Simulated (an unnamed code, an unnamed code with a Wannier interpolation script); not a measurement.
## PNO (Cc): quasiparticle bands by Wannier interpolation

Wanted: quasiparticle gap and band widths of PNO (Cc) over the whole zone.

Calculated with the unnamed code; LDA, Wannier functions and G0W0, plane waves, PAW.

## (1) Set-up

The structure is monoclinic, space group Cc (No. 9). Conventional cell: a = 6.556 Å, b = 6.572 Å, c = 4.620 Å, α = 90.00°, β = 130.96°, γ = 90.00°. P has 2 N at 1.55 Å and 2 O at 1.60 Å nearest. Nearest to N lie 2 P at 1.55 Å. Nearest to O lie 2 P at 1.60 Å. Farther neighbours and most contacts between anions are not listed.

The cell and positions are those that the Materials Project relaxed with its own functionals (PBE, PBE+U or r2SCAN), kept fixed. At the settings of the band run the largest force is still 0.10 eV/Å. The default PAW set here is soft_2. Its files were made with PBE.

## (2) LDA bands

Levels along a band path, at the cheap level, show where the edges lie and whether the meshes to come will hold them.

This step: DFT, LDA, plane waves, PAW.

File input.yaml:

```yaml
crystal:
  lattice:
    - [3.278002254, -3.2861133804, 0.0]
    - [3.278002254, 3.2861133804, 0.0]
    - [-3.0285518603, 0.0, 3.4888659548]
  atoms:
    - { symbol: P, position: [0.7304096, 0.01031392, 0.00016709] }
    - { symbol: P, position: [0.01031392, 0.7304096, 0.50016709] }
    - { symbol: "N", position: [0.74286473, 0.38254462, 0.24963269] }
    - { symbol: "N", position: [0.38254462, 0.74286473, 0.74963269] }
    - { symbol: O, position: [0.88308961, 0.00077752, 0.75020022] }
    - { symbol: O, position: [0.00077752, 0.88308961, 0.25020022] }
kpoints:
  mp_grid: { grid: [4, 4, 4] }
  band_path:
    path:
      - [[0.0, 0.0, 0.0], [0.0, 0.0, -0.5], [-0.28073587, 0.28073587, -0.5]]
      - [[0.28073587, 0.71926413, -0.5], [0.5, 0.5, -0.5], [0.0, 0.0, 0.0], [-0.5, 0.5, 0.0]]
      - [[0.0, 0.5, -0.5], [0.0, 0.0, 0.0], [0.0, 0.5, 0.0]]
    npoints: 10
hamiltonian:
  xc: lda
scf:
  occupations: { method: fermi_dirac, width: 0.02 }
  n_extra_bands: 39
output:
  eigenvalues: true
  forces: true
  stress: true
  fatbands: true
  write_density: true
  write_potential: true
  elf: true
  volumetric_format: npy
```

Started as:

```console
> dft run input.yaml --threads 8 --pin off --max-ram 14745MiB --backend cpu --events-out ev --progress --plain --runs-dir out
```

Numbers of over 12 decimals in the logs are rounded to 6 here.

The log of the run:

```text
scf.n_extra_bands = 39 over 16 filled bands (N_el = 32.0): the run solves 55 bands
Engine: dft, aarch64-unknown-linux-gnu
Pseudopotentials: kind: paw
Pseudopotential: P, paw, valence charge 5, recommended cutoff 420 eV (normal), P.paw
Pseudopotential: N, paw, valence charge 5, recommended cutoff 420 eV (normal), N.paw
Pseudopotential: O, paw, valence charge 6, recommended cutoff 420 eV (normal), O.paw
Functional definition: SPW92
  exchange = slater_x
  correlation = pw_c
Crystal: 6 atoms, lattice volume = 75.163 Å³
Basis set: ecut = 420 eV, 1455 PW (Γ)
Bands: 55, of which v1, the nominal top of the filled ones, is band 16 counted from 1 (15 counted from 0)
Symmetry: 2 space group operations
Space group: Cc (ITA 9), of the structure as read, at distance tolerance 4.2e-5 Å
k-points: 24 of 64 (time reversal used)
Non-local potential: P, projectors of the file, l = 0: 2, l = 1: 2, l = 2: 2
Non-local potential: N, projectors of the file, l = 0: 2, l = 1: 2, l = 2: 1
Non-local potential: O, projectors of the file, l = 0: 2, l = 1: 2, l = 2: 1
PAW form: soft (Blöchl's): semilocal exchange-correlation on the pseudo side does not see the compensation charge
PAW frozen core: P, regenerated for the run's functional, and the local potential with it (the file was generated under x = pbe(κ = 0.804, μ = 0.219515), c = pbe(β = 0.066725))
PAW frozen core: N, regenerated for the run's functional, and the local potential with it (the file was generated under x = pbe(κ = 0.804, μ = 0.219515), c = pbe(β = 0.066725))
PAW frozen core: O, regenerated for the run's functional, and the local potential with it (the file was generated under x = pbe(κ = 0.804, μ = 0.219515), c = pbe(β = 0.066725))
PAW one-centre angular grid: P, 110 points (default); XC on 64 Gauss nodes
PAW one-centre angular grid: N, 110 points (default); XC on 64 Gauss nodes
PAW one-centre angular grid: O, 110 points (default); XC on 64 Gauss nodes
Initial density: superposition of atomic densities (neutral atoms: chi_scale 0, normalization atom), corrected by the library's trained network
Initial wavefunctions: pseudopotential atomic-orbital guess
Functional: x = slater, c = lda
SCF iter   1: F=—  HF=-3312.559558 eV  |F-HF|=—  |Δ(HF+E_count)|=         —  Δρ=1.13e-2  dr2=8.59e-2  ethr=1.77e-3  ⟨swp⟩=7.4  Hψ=8522  notcnv=0  defer=264
preconditioner: auto → none  [insulator: Δε(μ)=4.877 eV  Ē_g=27.777 eV  σ=0.020 eV  W_gap=1.00  n_scr=14 (ndim 8)  ℏωp=24.2 eV  f_vac=0.144  D(μ)=0.00/eV (n_scr^D=0)  ε∞_Penn≈1.8]
SCF iter   2: F=—  HF=-3312.538495 eV  |F-HF|=—  |Δ(HF+E_count)|=   2.11e-2  Δρ=5.20e-3  dr2=1.07e-2  ethr=2.69e-4  ⟨swp⟩=3.2  Hψ=1889  notcnv=0  defer=793
SCF iter   3: F=—  HF=-3312.535087 eV  |F-HF|=—  |Δ(HF+E_count)|=   3.41e-3  Δρ=1.77e-3  dr2=9.94e-4  ethr=3.33e-5  ⟨swp⟩=3.0  Hψ=1098  notcnv=0  defer=793
SCF iter   4: F=—  HF=-3312.534914 eV  |F-HF|=—  |Δ(HF+E_count)|=   1.73e-4  Δρ=8.30e-4  dr2=4.43e-4  ethr=3.11e-6  ⟨swp⟩=3.2  Hψ=1024  notcnv=0  defer=793
SCF iter   5: F=—  HF=-3312.534795 eV  |F-HF|=—  |Δ(HF+E_count)|=   1.19e-4  Δρ=9.65e-5  dr2=2.40e-6  ethr=1.38e-6  ⟨swp⟩=2.1  Hψ=802  notcnv=0  defer=793
SCF iter   6: F=—  HF=-3312.534796 eV  |F-HF|=—  |Δ(HF+E_count)|=   1.36e-6  Δρ=3.38e-5  dr2=2.24e-7  ethr=7.50e-9  ⟨swp⟩=2.8  Hψ=932  notcnv=0  defer=793
SCF iter   7: F=-3312.534796 eV  HF=-3312.534796 eV  |F-HF|=2.34e-9  |Δ(HF+E_count)|=   2.84e-8  Δρ=4.39e-6  dr2=6.78e-9  ethr=3.13e-10  ⟨swp⟩=18.6  Hψ=10962  notcnv=0
SCF 1 converged in 7 iterations: F = -3312.534796 eV  dr2 = 6.78e-9
[...]
NSCF: frozen V_eff on 73 k-points
SCF converged after 7 iterations
Free energy (F): -3312.534796 eV
Harris-Foulkes:  -3312.534796 eV  (|F-HF|=2.34e-9)
Internal energy: -3312.534796 eV  (E = F + TS)
E sigma→0 (E₀):  -3312.534796 eV
Fermi energy:    6.509387 eV
--- Per-component energies (eV) ---
  E_band       = -137.710698
  E_kinetic    = 781.627325
  E_local      = -1881.826559  (includes V_loc(G=0)·N_el)
  E_nonlocal   = 259.339399
  E_hartree    = 651.474724
  E_xc         = -389.976759
  E_vxc        = -465.191124  (∫ρ·V_xc dr)
  E_paw        = -1614.122109  (= ΣΔE_a)
  E_vpaw       = -134.616060  (= ΣTr[D̂ρ^β])
  E_aug_tail   = 0.005416  (compensation charges beyond the density's cutoff)
  E_ewald      = -1119.644868
  E_core_change = 0.588634  (= ΣΔE_core)
  E_smearing   = -0.000000  (= −TS)
  E_closure    = 0.000000  (closes the sum)
  Σ components = -3312.534796   (vs F -3312.534796, Δ=0.00e0)
--- Forces (eV/Å), atoms counted from 1 ---
  atom   1  P      0.00911976    -0.09845855     0.00378196
  atom   2  P      0.00911976     0.09845855     0.00378196
  atom   3  N     -0.04189354     0.03140111    -0.01370555
  atom   4  N     -0.04189354    -0.03140111    -0.01370555
  atom   5  O      0.03281974     0.02917784     0.00991097
  atom   6  O      0.03281974    -0.02917784     0.00991097
  max |Σ_I F_I| component: 9.19e-5 eV/Å
--- Stress (GPa, compression-positive) ---
        0.041848      -0.000000       0.837515
       -0.000000      -0.269121       0.000000
        0.837516       0.000000      -0.141962
  P = ⅓ Tr σ = -0.1231 GPa (-1.231 kbar)
--- Band table (eV; the first three rows and the last of 24) ---
  k-point 0: bands = [... 12 lower, 2.0562, 2.1715, 3.4163, 3.4616, 9.0186, 9.4463, 11.4966, 12.2559, ... 35 higher]
  k-point 1: bands = [... 12 lower, 1.8772, 2.1110, 3.2018, 3.3005, 9.8490, 10.6501, 11.2642, 12.1339, ... 35 higher]
  k-point 2: bands = [... 12 lower, 1.9133, 1.9133, 3.1325, 3.1325, 11.0059, 11.0059, 12.2200, 12.2200, ... 35 higher]
  k-point 23: bands = [... 12 lower, 2.6249, 2.6249, 3.0668, 3.0668, 10.4329, 10.4329, 11.6796, 11.6796, ... 35 higher]
```

Wall time 11 s (8 threads of Arm Neoverse N1, shared host); peak memory 0.57 GiB; 80 s of CPU time.

This step gave:

- pressure: -0.1231 GPa
- filled bands: 16
- gap: 5.019 eV
- valence top at: Y
- conduction bottom at: Γ
- least direct gap: 5.555 eV

The gap is indirect, with the least direct gap 0.54 eV higher.

Electronic bands along the path, in eV, zero at the top of the highest nominally filled band:

```csv
point,band 13,band 14,band 15,band 16,band 17,band 18,band 19,band 20
Γ,-1.94,-1.83,-0.58,-0.54,5.02,5.45,7.50,8.26
halfway,-2.12,-1.89,-0.80,-0.70,5.85,6.65,7.26,8.13
A,-2.09,-2.09,-0.87,-0.87,7.01,7.01,8.22,8.22
halfway,-1.92,-1.92,-0.92,-0.92,6.78,6.78,8.20,8.20
I2,-1.58,-1.58,-0.99,-0.99,6.50,6.50,7.97,7.97
jump to I,-1.58,-1.58,-0.99,-0.99,6.50,6.50,7.97,7.97
halfway,-1.42,-1.42,-0.97,-0.97,6.44,6.44,7.75,7.75
M2,-1.38,-1.38,-0.93,-0.93,6.43,6.43,7.68,7.68
halfway,-1.90,-1.64,-0.69,-0.66,5.65,6.30,7.04,8.19
Γ,-1.94,-1.83,-0.58,-0.54,5.02,5.45,7.50,8.26
halfway,-2.48,-1.90,-0.60,-0.28,5.39,6.60,7.26,7.87
Y,-2.44,-2.10,-0.59,0.00,5.75,7.00,7.35,8.37
jump to L2,-2.69,-1.39,-0.78,-0.20,5.72,6.89,7.71,8.57
halfway,-2.39,-1.62,-0.69,-0.36,5.38,6.49,7.25,8.06
Γ,-1.94,-1.83,-0.58,-0.54,5.02,5.45,7.50,8.26
halfway,-2.06,-1.78,-0.85,-0.65,5.60,6.19,6.96,8.17
V2,-1.91,-1.74,-1.19,-0.90,6.31,6.71,7.56,8.03
```

Valence density in the ab plane of the conventional cell at fractional z = 0.250, with atoms of N and O within 0.2 Å of it. It is the smooth field of the valence electrons, not physical close to the nuclei.

Ten even steps from '0' (0.0 e/Å³) to '9' (6.9 e/Å³), each cell a mean:
```
221000000000000000
000000000000000000
000000000000000000
100000000000000011
200000000000000134
300000000010001255
200000001452101244
000000002895100011
000000001674100000
000000000221000000
000000000000000000
000000000000000000
000000011100000000
000000134200000000
010001255300000000
452101244200000001
895100011000000002
674100000000000001
```
Columns run along a (6.6 Å), rows up along b (6.6 Å), edges of the conventional cell, whose origin can differ from the input's. Atoms in or near the plane, at fractional coordinates: N at (0.94, 0.68), N at (0.44, 0.18), O at (0.56, 0.56), O at (0.06, 0.06).

Electrostatic potential energy in the ab plane of the conventional cell at fractional z = 0.250, with atoms of N and O within 0.2 Å of it. With pseudopotentials it is smooth inside the atoms' cores, unlike the true potential.

Ten even steps from '0' (-46 eV) to '9' (11 eV), each cell a mean:
```
557899999999999988
678999999999999987
678999999999999987
788999999999999876
589999999999888611
389999999888777300
599999998424767511
999999996102777877
999999996103788999
999999988557899999
999999987678999999
999999987678999999
999999876788999999
999888611589999999
888777300389999999
424767511599999998
102777877999999996
103788999999999996
```
Columns run along a (6.6 Å; values clipped at the 3rd and 97th percentile), rows up along b (6.6 Å), edges of the conventional cell, whose origin can differ from the input's. Atoms in or near the plane, at fractional coordinates: N at (0.94, 0.68), N at (0.44, 0.18), O at (0.56, 0.56), O at (0.06, 0.06).

## (3) Wannier functions (N:2p O:2p P:3s P:3p) on 8×8×8

Localised functions give a small Hamiltonian that interpolates between mesh points at no cost.

This step: maximally localised Wannier functions, LDA, plane waves, PAW.

input.yaml, the sections that differ from step 2:

```yaml
kpoints:
  mp_grid: { grid: [4, 4, 4] }
scf:
  occupations: { method: fixed }
  n_extra_bands: 39
output:
  wannier:
    kmesh: [8, 8, 8]
    projections:
      - { species: "N", l: p, shell: 2 }
      - { species: O, l: p, shell: 2 }
      - { species: P, l: s, shell: 3 }
      - { species: P, l: p, shell: 3 }
    minimise: true
    write_hr: true
    seedname: w
    conv_tol: 1.0e-07
    max_iter: 4000
    disentanglement:
      window: [-1.5, 19.15]
      frozen_window: [-1.5, 12.02]
      conv_tol: 1.0e-08
# crystal, hamiltonian: as in step 2
```

The log of the run:

```text
[...]
Crystal: 6 atoms, lattice volume = 75.163 Å³
Basis set: ecut = 420 eV, 1455 PW (Γ)
Bands: 55, of which v1, the nominal top of the filled ones, is band 16 counted from 1 (15 counted from 0)
Symmetry: 2 space group operations
[...]
k-points: 24 of 64 (time reversal used)
[...]
SCF iter   1: F=—  HF=-3312.559623 eV  |F-HF|=—  |Δ(HF+E_count)|=         —  Δρ=1.13e-2  dr2=8.54e-2  ethr=1.77e-3  ⟨swp⟩=5.0  Hψ=5226  notcnv=0  defer=872
[...]
SCF iter   7: F=-3312.534796 eV  HF=-3312.534796 eV  |F-HF|=2.80e-9  |Δ(HF+E_count)|=   2.78e-8  Δρ=4.33e-6  dr2=7.23e-9  ethr=3.13e-10  ⟨swp⟩=13.7  Hψ=11375  notcnv=0
SCF 1 converged in 7 iterations: F = -3312.534796 eV  dr2 = 7.23e-9
[...]
NSCF: frozen V_eff on 152 k-points
the Wannier pass solved 152 of the 512 points of its mesh, and has the states at the others by symmetry: states obtained by the crystal's operations at points that were solved too leave a residual of 3.95e-13 eV (read by the count's bands and the next), within 1.67e-5 eV
SCF converged after 7 iterations
Free energy (F): -3312.534796 eV
[...]
Internal energy: -3312.534796 eV  (E = F + TS)
E sigma→0 (E₀):  -3312.534796 eV
Fermi energy:    4.000094 eV
[...]
--- Band table (eV; the first three rows and the last of 24) ---
  k-point 0: bands = [... 12 lower, 2.0562, 2.1715, 3.4163, 3.4616, 9.0186, 9.4463, 11.4966, 12.2559, ... 35 higher]
  k-point 1: bands = [... 12 lower, 1.8772, 2.1110, 3.2018, 3.3005, 9.8490, 10.6501, 11.2642, 12.1339, ... 35 higher]
  k-point 2: bands = [... 12 lower, 1.9133, 1.9133, 3.1325, 3.1325, 11.0059, 11.0059, 12.2200, 12.2200, ... 35 higher]
  k-point 23: bands = [... 12 lower, 2.6250, 2.6250, 3.0668, 3.0668, 10.4329, 10.4329, 11.6796, 11.6796, ... 35 higher]
Wannier search: line search 1 of at most 4000: gauge-dependent spread (as the search counts it) 69.3046581 Å², largest recent change 2.8e1 Å² and fall left 2.9e0 Å² against conv_tol 1.0e-7 Å², 0 stops escaped
```

It took 31 s on 8 threads; peak memory 1.1 GiB; 3.2 min of CPU time.

This step gave:

```
gauge-invariant spread     : 35.79 Å²
diagonal spread            : 0.1918 Å²
off-diagonal spread        : 6.007 Å²
total spread               : 41.99 Å²
least projectability       : 2.96e-6
localisation steps         : 42
disentanglement steps      : 1251
r.m.s. interpolation error : 3.21e-4 eV
r.m.s. error near the gap  : 4.06e-4 eV
```

Near the gap the model misses directly solved bands by 0.4 meV r.m.s. and by 3 meV at most in the window tested. This tests the starting bands, not the corrections carried with them.

Wannier functions, by row:

```csv
function,x (Å),y (Å),z (Å),spread (Å²),nearest atom,distance (Å)
1,2.982,-1.217,0.844,1.098,N3,0.065
2,1.485,-1.138,0.392,4.874,N3,1.526
3,2.87,-1.088,0.928,1.146,N3,0.128
4,1.467,1.217,2.588,1.098,N4,0.065
5,-0.03,1.138,2.136,4.874,N4,1.526
6,1.356,1.088,2.672,1.146,N4,0.128
7,0.628,-2.896,2.604,1.165,O5,0.014
8,0.562,-2.977,2.608,1.107,O5,0.1
9,1.507,-0.985,2.486,3.637,O5,2.112
10,2.142,2.896,0.859,1.165,O6,0.014
11,2.077,2.977,0.864,1.107,O6,0.1
12,3.021,0.985,0.741,3.637,O6,2.112
13,1.908,-2.236,0.454,1.948,P1,0.702
14,0.394,2.236,2.199,1.948,P2,0.702
15,2.697,-1.879,-0.499,1.944,P1,0.748
16,2.986,-2.585,0.427,1.995,P1,0.736
17,2.249,-2.882,-0.396,2.083,P1,0.674
18,1.182,1.879,1.245,1.944,P2,0.748
19,1.472,2.585,2.172,1.995,P2,0.736
20,0.735,2.882,1.349,2.083,P2,0.674
```

Frozen up to 8.02 eV; above it the model need not follow the bands. Electronic bands along the path, in eV, zero at the valence-band top:

```csv
point,band 13,band 14,band 15,band 16,band 17,band 18,band 19,band 20
Γ,-1.94,-1.83,-0.58,-0.54,5.02,5.45,7.50,8.26
halfway,-2.12,-1.89,-0.80,-0.70,5.85,6.65,7.26,8.13
A,-2.09,-2.09,-0.87,-0.87,7.01,7.01,8.23,8.23
halfway,-1.92,-1.92,-0.92,-0.92,6.78,6.78,8.20,8.20
I2,-1.58,-1.58,-0.99,-0.99,6.50,6.50,7.97,7.97
jump to I,-1.58,-1.58,-0.99,-0.99,6.50,6.50,7.97,7.97
halfway,-1.42,-1.42,-0.97,-0.97,6.44,6.44,7.75,7.75
M2,-1.38,-1.38,-0.93,-0.93,6.43,6.43,7.68,7.68
halfway,-1.90,-1.64,-0.69,-0.66,5.65,6.30,7.04,8.19
Γ,-1.94,-1.83,-0.58,-0.54,5.02,5.45,7.50,8.26
halfway,-2.48,-1.90,-0.60,-0.28,5.39,6.60,7.26,7.87
Y,-2.44,-2.10,-0.59,0.00,5.75,7.00,7.35,8.37
jump to L2,-2.69,-1.39,-0.78,-0.20,5.72,6.89,7.71,8.58
halfway,-2.39,-1.62,-0.69,-0.36,5.38,6.49,7.25,8.06
Γ,-1.94,-1.83,-0.58,-0.54,5.02,5.45,7.50,8.26
halfway,-2.06,-1.78,-0.85,-0.65,5.60,6.19,6.96,8.17
V2,-1.91,-1.74,-1.19,-0.90,6.31,6.71,7.56,8.03
```

The same for Kohn-Sham, solved directly:

```csv
point,band 13,band 14,band 15,band 16,band 17,band 18,band 19,band 20
Γ,-1.94,-1.83,-0.58,-0.54,5.02,5.45,7.50,8.26
A,-2.09,-2.09,-0.87,-0.87,7.01,7.01,8.22,8.22
I2,-1.58,-1.58,-0.99,-0.99,6.50,6.50,7.97,7.97
I,-1.58,-1.58,-0.99,-0.99,6.50,6.50,7.97,7.97
M2,-1.38,-1.38,-0.93,-0.93,6.43,6.43,7.68,7.68
Γ,-1.94,-1.83,-0.58,-0.54,5.02,5.45,7.50,8.26
Y,-2.44,-2.10,-0.59,0.00,5.75,7.00,7.35,8.37
L2,-2.69,-1.39,-0.78,-0.20,5.72,6.89,7.71,8.57
Γ,-1.94,-1.83,-0.58,-0.54,5.02,5.45,7.50,8.26
V2,-1.91,-1.74,-1.19,-0.90,6.31,6.71,7.56,8.03
```

(Part 1 of 2 ends here.)

[Paths, hosts, dates, memory and timing lines, banners, echoed tables and standing remarks are left out of the program output.]

[Logs are printed without paths, hosts, clocks, repeated set-up lines and the standing remarks that a program may print on its own settings, such as how far it seeks lower states.]

[Runs of the session that timed out or met a known fault of the program may be left out.]

[Hosts, paths, dates, database ids (printed as entryN), source tags and the programs' standing remarks are cut or masked in the printed files.]
